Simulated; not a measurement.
# A thicker film of BN (110) from five thinner ones

In a field along its normal an insulating film takes a dipole p. Written as a length, p/(ε₀AE), it should grow by 1 − 1/ε for each ångström added.

**Method.** Plane waves with PAW datasets (the program's set soft_2), PBEsol; zincblende films relaxed at a bulk in-plane lattice constant near the measured one, then held in weak fields of both signs with a dipole correction (A is the cell's area, E the outer field).

| run | distance between the outer atoms (Å) | p/(ε₀AE) (Å) |
| --- | --- | --- |
| 5 units | 5.093 | 5.810 |
| 6 units | 6.356 | 6.852 |
| 8 units | 8.907 | 8.825 |
| 9 units | 10.181 | 9.816 |
| 12 units | 14.003 | 12.813 |
| 16 units | 19.100 | ? |

**Question.** What value belongs in the row marked “?”, and how far can the other rows tell?

A least-squares line through the 5 rows shown has slope 0.7836 and intercept 1.8429; no row lies more than 0.029 Å off it. That slope means ε = 1/(1 − 0.7836) = 4.62. At 19.100 it gives 0.7836 × 19.100 + 1.8429 = 16.810 Å, beyond the rows fitted. Rounding and scatter of the rows alone allow about ±0.065 Å there.

The run itself gives 16.807 Å: a miss of −0.003 Å, or 0.0 % of the value. The length is met to within 1 %, though ε is more sensitive than the length: the two thickest films give ε = 4.62.

Caveats: This is the electronic response alone. A unit is one step of the cut along the normal (a plane, a pair of planes or a cell), and the layers relax along it, away from their bulk spacing where the functional's lattice constant differs from the one held.

Measured cost of this study's runs, whether or not they are used above (PBEsol, BN, k-mesh 10×8×1, cutoff 420 eV), all on 4 threads of Arm Neoverse V1, shared host:

| run | atoms | runs | wall time |
| --- | --- | --- | --- |
| relaxation of atoms | 10 | 3 | 21 to 36 s each |
| SCF | 10 | 3 | 7.9 to 9.3 s each |
| relaxation of atoms | 12 | 1 | 41 s |
| SCF | 12 | 3 | 9.9 to 12 s each |
| relaxation of atoms | 16 | 3 | 38 to 67 s each |
| SCF | 16 | 3 | 16 to 19 s each |
| relaxation of atoms | 18 | 1 | 85 s |
| SCF | 18 | 3 | 21 to 25 s each |
| relaxation of atoms | 24 | 3 | 83 s to 2.3 min each |
| SCF | 24 | 3 | 35 to 41 s each |
| relaxation of atoms | 32 | 1 | 4.1 min |
| SCF and DOS | 32 | 1 | 68 s |
| SCF | 32 | 2 | 76 s each |
